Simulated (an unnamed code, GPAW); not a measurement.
# 1T-MnI2 bilayer, AA in an electric field, part 2 of 3

Aim: the dipole that a field along the normal induces in 1T-MnI2 bilayer, AA.

GPAW 26.7.0 and the unnamed code; unnamed-code plane waves; layer without images along its normal, relaxation of atoms and in-plane cell, with D3(BJ) dispersion; PAW set soft_1 (the session's first sound run).

So far. Step 2 (Relaxation): The relaxation lowered the energy of the cell by 0.960 eV.

**3. The slab's potential**

With the geometry fixed, the planar mean of the potential gives the vacuum level on each side.

This step: GPAW, PAW setups; slab in vacuum (GPAW 26.7.0).

The cell differs from the one that the last finished run ended in (c 43.414 → 26.051 Å).

Contents of run.py:

```python
import json
import numpy as np
from ase import Atoms
from gpaw import GPAW, PW

slab = Atoms(
    ['I', 'Mn', 'I', 'I', 'Mn', 'I'],
    positions=[
        [2.03793, 1.17660, 8.00000],
        [0.00000, 0.00000, 9.66514],
        [0.00000, 2.35320, 11.32457],
        [2.03793, 1.17660, 14.72623],
        [-0.00000, -0.00000, 16.38565],
        [0.00000, 2.35320, 18.05080]],
    cell=[[4.07586, -0.0, 0.0], [-2.03793, 3.5298, -0.0], [0.0, -0.0, 26.0508]],
    pbc=[True, True, False],
    magmoms=[0.0, 4.0, 0.0, 0.0, -4.0, 0.0])

slab.calc = GPAW(mode=PW(400), xc='PBE', kpts={'size': (9, 9, 1), 'gamma': True},
                 occupations={'name': 'fermi-dirac', 'width': 0.05}, nbands='160%',
                 convergence={'density': 1e-05}, maxiter=200,
                 poissonsolver={'dipolelayer': 'xy'},
                 symmetry={'tolerance': 1e-3}, txt='slab.txt')
result = {}
energy = slab.get_potential_energy()
fermi = slab.calc.get_fermi_level()
v = slab.calc.get_electrostatic_potential().mean((0, 1)) - fermi
n = slab.calc.get_pseudo_density().mean((0, 1))
L = slab.cell[2, 2]
z = np.arange(len(v)) * L / len(v)
low, high = slab.positions[:, 2].min(), slab.positions[:, 2].max()
below, above = np.interp([low - 5.8, high + 5.8], z, v)
slopes = [np.interp(x, z, np.gradient(v, z)) for x in (low - 5.8, high + 5.8)]
eps = np.array([[slab.calc.get_eigenvalues(k, s) for k in range(len(slab.calc.get_ibz_k_points()))]
                for s in range(slab.calc.get_number_of_spins())]) - fermi
top, bottom = eps[eps < 0].max(), eps[eps > 0].min()
dipole = slab.get_dipole_moment()[2]
print(f'energy {energy:.4f} eV, Fermi level {fermi:.4f} eV, dipole {dipole:.5f} e A')
print(f'potential 5.8 A off the faces, from the Fermi level: lower {below:.4f} eV, upper {above:.4f} eV')
print(f'slope of the potential there: lower {slopes[0]:.5f}, upper {slopes[1]:.5f} eV/A')
print(f'nearest levels on the mesh: {top:.4f} and {bottom:.4f} eV')
print('magnetic moment', round(slab.get_magnetic_moment(), 3))
result.update(energy=energy, fermi=fermi, dipole=dipole, below=below, above=above, slopes=slopes, edges=[top, bottom],
              z=z.tolist(), v=v.tolist(), n=n.tolist(), positions=slab.positions.tolist(),
              forces=slab.get_forces(apply_constraint=False).tolist(), moments=slab.get_magnetic_moments().tolist())
json.dump(result, open('result.json', 'w'))
```

Launch:

```
OMP_NUM_THREADS=1 OPENBLAS_NUM_THREADS=1 python run.py
```

What it wrote:

```text
energy -27.7786 eV, Fermi level 0.0927 eV, dipole 0.00044 e A
potential 5.8 A off the faces, from the Fermi level: lower 4.7887 eV, upper 4.7887 eV
slope of the potential there: lower -0.00006, upper 0.00006 eV/A
nearest levels on the mesh: -0.4915 and 0.5235 eV
magnetic moment -0.0
```

Numbers from this step:

| Item | Value |
| --- | --- |
| dipole along the normal | 4.37e-4 e·Å |
| levels nearest the Fermi level on the mesh | -0.4915, 0.5235 eV from the Fermi level |
| upper work function | 4.789 eV |
| lower work function | 4.789 eV |
| site moments | 0.08577, 4.251, 0.08380, -0.08379, -4.251, -0.08577 μB |
| upper ionisation energy | 5.280 eV |
| sum of the site moments | 0 μB |

The electrostatic potential energy of an electron (without an applied field's), less the Fermi level, planar mean oscillates, so the rows of the table below give means over windows of 1 Å about each position, cut where the curve ends. Its maxima inside the range that stand out by 2 % of the span (Å: eV): 9.0: -2.67, 10.4: -2.77, 13.0: 4.05, 15.6: -2.77, 17.1: -2.67. Its minima: 8.0: -15.5, 9.7: -7.20, 11.4: -15.5, 14.7: -15.5, 16.4: -7.20, 18.0: -15.5.

Electrostatic potential energy of an electron (without an applied field's), less the Fermi level, planar mean against z; means over each step:

```
z (Å)  electrostatic potential energy of an electron (without an applied field's), less the Fermi level, planar mean (eV)
    0                                                                                                                4.79
    1                                                                                                                4.79
    2                                                                                                                4.79
    3                                                                                                                4.79
    4                                                                                                                4.79
    5                                                                                                                4.78
    6                                                                                                                4.57
    7                                                                                                               0.988
    8                                                                                                               -11.9
    9                                                                                                               -4.28
   10                                                                                                               -5.02
   11                                                                                                               -10.3
   12                                                                                                               -3.52
   13                                                                                                                3.73
   14                                                                                                               -2.67
   15                                                                                                               -10.8
   16                                                                                                               -4.85
   17                                                                                                               -4.26
   18                                                                                                               -11.9
   19                                                                                                               0.417
   20                                                                                                                4.54
   21                                                                                                                4.78
   22                                                                                                                4.79
   23                                                                                                                4.79
   24                                                                                                                4.79
   25                                                                                                                4.79
```

The pseudo valence density, planar mean oscillates, so the rows of the table below give means over windows of 2.29 Å about each position, cut where the curve ends. Its maxima inside the range that stand out by 2 % of the span (Å: e/Å³): 7.5: 0.268, 8.5: 0.310, 9.6: 1.23, 10.8: 0.308, 11.9: 0.263, 14.2: 0.263, 15.2: 0.308, 16.5: 1.23, 17.5: 0.310, 18.5: 0.268. Its minima: 7.9: 0.141, 9.0: 0.282, 10.4: 0.276, 11.3: 0.145, 13.1: 0.0372, 14.8: 0.145, 15.6: 0.276, 17.1: 0.282, 18.1: 0.141.

Pseudo valence density, planar mean against z; means over each step:

z (Å), pseudo valence density, planar mean (e/Å³) and a bar:
```
     3.44       0.00 
     5.72       0.01 #
     8.02       0.23 #############
    10.30       0.53 ##############################
    12.59       0.12 #######
    14.88       0.26 ###############
    17.18       0.51 #############################
    19.46       0.09 #####
    21.75       0.00 
    24.04       0.00
```

Site moment by atom:

```
atom  site moment (μB)
  I1              0.09
 Mn2              4.25
  I3              0.08
  I4             -0.08
 Mn5             -4.25
  I6             -0.09
```

Force by atom:

```
atom  x (eV/Å)  y (eV/Å)  z (eV/Å)   size
  I1     0.000     0.000    -0.120  0.120
 Mn2     0.000     0.000    -0.037  0.037
  I3     0.000     0.000     0.004  0.004
  I4     0.000     0.000    -0.004  0.004
 Mn5     0.000     0.000     0.037  0.037
  I6     0.000     0.000     0.120  0.120
```

The layer is gapped, so the Fermi level lies somewhere inside the gap, set by smearing and numerics, and these work functions are no property of the material; the band edges below the vacuum level are. The potential is flat to 5.9e-5 eV/Å where it is read, so the vacuum is wide enough. The geometry is the other program's minimum (found with a dispersion term); here the largest force on a free atom is 0.12 eV/Å.

**4. In a field**

A uniform field along the normal polarises the slab; the atoms stay fixed, so this is the electronic response alone.

Edit run.py of step 3 so:

```diff
@@ -4,2 +4,3 @@
 from gpaw import GPAW, PW
+from gpaw.external import ConstantElectricField
 
@@ -22,2 +23,3 @@
                  poissonsolver={'dipolelayer': 'xy'},
+                 external=ConstantElectricField(-0.2, [0, 0, 1]),
                  symmetry={'tolerance': 1e-3}, txt='slab.txt')
```

What it wrote:

```text
energy -27.7957 eV, Fermi level 0.0927 eV, dipole -0.17227 e A
potential 5.8 A off the faces, from the Fermi level: lower 3.7063 eV, upper 5.8740 eV
slope of the potential there: lower -0.00013, upper -0.00000 eV/A
nearest levels on the mesh: -0.3610 and 0.3928 eV
magnetic moment 0.0
```

Numbers from this step:

- dipole along the normal: -0.1723 e·Å
- levels nearest the Fermi level on the mesh: -0.3610, 0.3928 eV from the Fermi level
- site moments: 0.08719, 4.251, 0.08201, -0.08549, -4.250, -0.08429 μB
- potential below the slab, the applied field's own ramp left out: 3.706 eV from the Fermi level
- potential above the slab, the applied field's own ramp left out: 5.874 eV from the Fermi level

The electrostatic potential energy of an electron (without an applied field's), less the Fermi level, planar mean oscillates, so the rows of the table below give means over windows of 1 Å about each position, cut where the curve ends. Its maxima inside the range that stand out by 2 % of the span (Å: eV): 9.0: -3.33, 10.4: -3.19, 13.0: 4.05, 15.6: -2.36, 17.1: -2.01, 24.3: 5.87. Its minima: 8.0: -16.4, 9.7: -7.74, 11.4: -15.7, 14.7: -15.3, 16.4: -6.66, 18.0: -14.7.

Table of electrostatic potential energy of an electron (without an applied field's), less the Fermi level, planar mean by z; means over each step:

```
z (Å)  electrostatic potential energy of an electron (without an applied field's), less the Fermi level, planar mean (eV)
    0                                                                                                                4.11
    1                                                                                                                3.71
    2                                                                                                                3.71
    3                                                                                                                3.71
    4                                                                                                                3.71
    5                                                                                                                3.70
    6                                                                                                                3.51
    7                                                                                                             -0.0105
    8                                                                                                               -12.8
    9                                                                                                               -4.94
   10                                                                                                               -5.51
   11                                                                                                               -10.6
   12                                                                                                               -3.65
   13                                                                                                                3.73
   14                                                                                                               -2.56
   15                                                                                                               -10.5
   16                                                                                                               -4.37
   17                                                                                                               -3.61
   18                                                                                                               -11.1
   19                                                                                                                1.41
   20                                                                                                                5.61
   21                                                                                                                5.86
   22                                                                                                                5.87
   23                                                                                                                5.87
   24                                                                                                                5.87
   25                                                                                                                5.87
```

Force by atom:

```
atom  x (eV/Å)  y (eV/Å)  z (eV/Å)   size
  I1     0.000     0.000    -0.091  0.091
 Mn2     0.000     0.000    -0.095  0.095
  I3     0.000     0.000     0.033  0.033
  I4     0.000     0.000     0.023  0.023
 Mn5     0.000     0.000    -0.021  0.021
  I6     0.000     0.000     0.151  0.151
```

The dipole is now -0.172 e Å, against 4.4e-4 in the run without a field.

**5. Field on**

Edit run.py of step 4 so:

```diff
@@ -23,3 +23,3 @@
                  poissonsolver={'dipolelayer': 'xy'},
-                 external=ConstantElectricField(-0.2, [0, 0, 1]),
+                 external=ConstantElectricField(-0.1, [0, 0, 1]),
                  symmetry={'tolerance': 1e-3}, txt='slab.txt')
```

What it wrote:

```text
energy -27.7828 eV, Fermi level 0.0929 eV, dipole -0.08605 e A
potential 5.8 A off the faces, from the Fermi level: lower 4.2474 eV, upper 5.3302 eV
slope of the potential there: lower -0.00009, upper 0.00003 eV/A
nearest levels on the mesh: -0.4260 and 0.4578 eV
magnetic moment 0.0
```

Numbers from this step:

```yaml
dipole_along_the_normal: -0.08605 e·Å
levels_nearest_the_fermi_level_on_the_mesh: -0.4260, 0.4578 eV from the Fermi level
site_moments: 0.08650, 4.251, 0.08291, -0.08464, -4.251, -0.08502 μB
potential_below_the_slab_the_applied_field_s_own_ramp_left_out: 4.247 eV from the Fermi level
potential_above_the_slab_the_applied_field_s_own_ramp_left_out: 5.330 eV from the Fermi level
```

The electrostatic potential energy of an electron (without an applied field's), less the Fermi level, planar mean by z:

z (Å), electrostatic potential energy of an electron (without an applied field's), less the Fermi level, planar mean (eV) and a bar from the least value:
```
      0.0        4.8 #############################
      0.5        4.2 ############################
      1.0        4.2 ############################
      1.5        4.2 ############################
      2.0        4.2 ############################
      2.5        4.2 ############################
      3.0        4.2 ############################
      3.5        4.2 ############################
      4.0        4.2 ############################
      4.5        4.2 ############################
      5.0        4.2 ############################
      5.5        4.2 ############################
      6.0        4.1 ############################
      6.5        3.6 ############################
      7.0        1.4 ########################
      7.5       -6.4 #############
      8.0      -15.9 
      8.5       -7.7 ############
      9.0       -3.1 ##################
      9.5       -6.9 #############
     10.0       -5.4 ###############
     10.5       -3.3 ##################
     11.0      -11.3 ######
     11.5      -13.8 ###
     12.0       -2.3 ###################
     12.5        2.9 ###########################
     13.0        4.0 ############################
     13.5        3.2 ###########################
     14.0       -1.3 #####################
     14.5      -12.6 #####
     15.0      -12.1 #####
     15.5       -3.2 ##################
     16.0       -4.4 ################
     16.5       -6.6 #############
     17.0       -2.6 ###################
     17.5       -5.9 ##############
     18.0      -14.9 #
     18.5       -6.7 #############
     19.0        2.0 #########################
     19.5        4.5 #############################
     20.0        5.1 ##############################
     20.5        5.3 ##############################
     21.0        5.3 ##############################
     21.5        5.3 ##############################
     22.0        5.3 ##############################
     22.5        5.3 ##############################
     23.0        5.3 ##############################
     23.5        5.3 ##############################
     24.0        5.3 ##############################
     24.5        5.3 ##############################
     25.0        5.3 ##############################
     25.5        5.3 ##############################
```

Force by atom:

```
atom  x (eV/Å)  y (eV/Å)  z (eV/Å)   size
  I1     0.000     0.000    -0.105  0.105
 Mn2     0.000     0.000    -0.066  0.066
  I3     0.000     0.000     0.017  0.017
  I4     0.000     0.000     0.009  0.009
 Mn5     0.000     0.000     0.008  0.008
  I6     0.000     0.000     0.135  0.135
```

The dipole is now -0.0861 e Å, against 4.4e-4 in the run without a field.

**6. Field on**

Edit run.py of step 5 so:

```diff
@@ -23,3 +23,3 @@
                  poissonsolver={'dipolelayer': 'xy'},
-                 external=ConstantElectricField(-0.1, [0, 0, 1]),
+                 external=ConstantElectricField(-0.05, [0, 0, 1]),
                  symmetry={'tolerance': 1e-3}, txt='slab.txt')
```

What it wrote:

```text
energy -27.7795 eV, Fermi level 0.0928 eV, dipole -0.04304 e A
potential 5.8 A off the faces, from the Fermi level: lower 4.5179 eV, upper 5.0595 eV
slope of the potential there: lower -0.00008, upper 0.00004 eV/A
nearest levels on the mesh: -0.4588 and 0.4907 eV
magnetic moment -0.0
```

(Part 2 of 3 ends here.)

[Logs are printed without paths, hosts, clocks, repeated set-up lines and the standing remarks that a program may print on its own settings, such as how far it seeks lower states.]

[Hosts, paths, dates, database ids (printed as entryN), source tags and the programs' standing remarks are cut or masked in the printed files.]
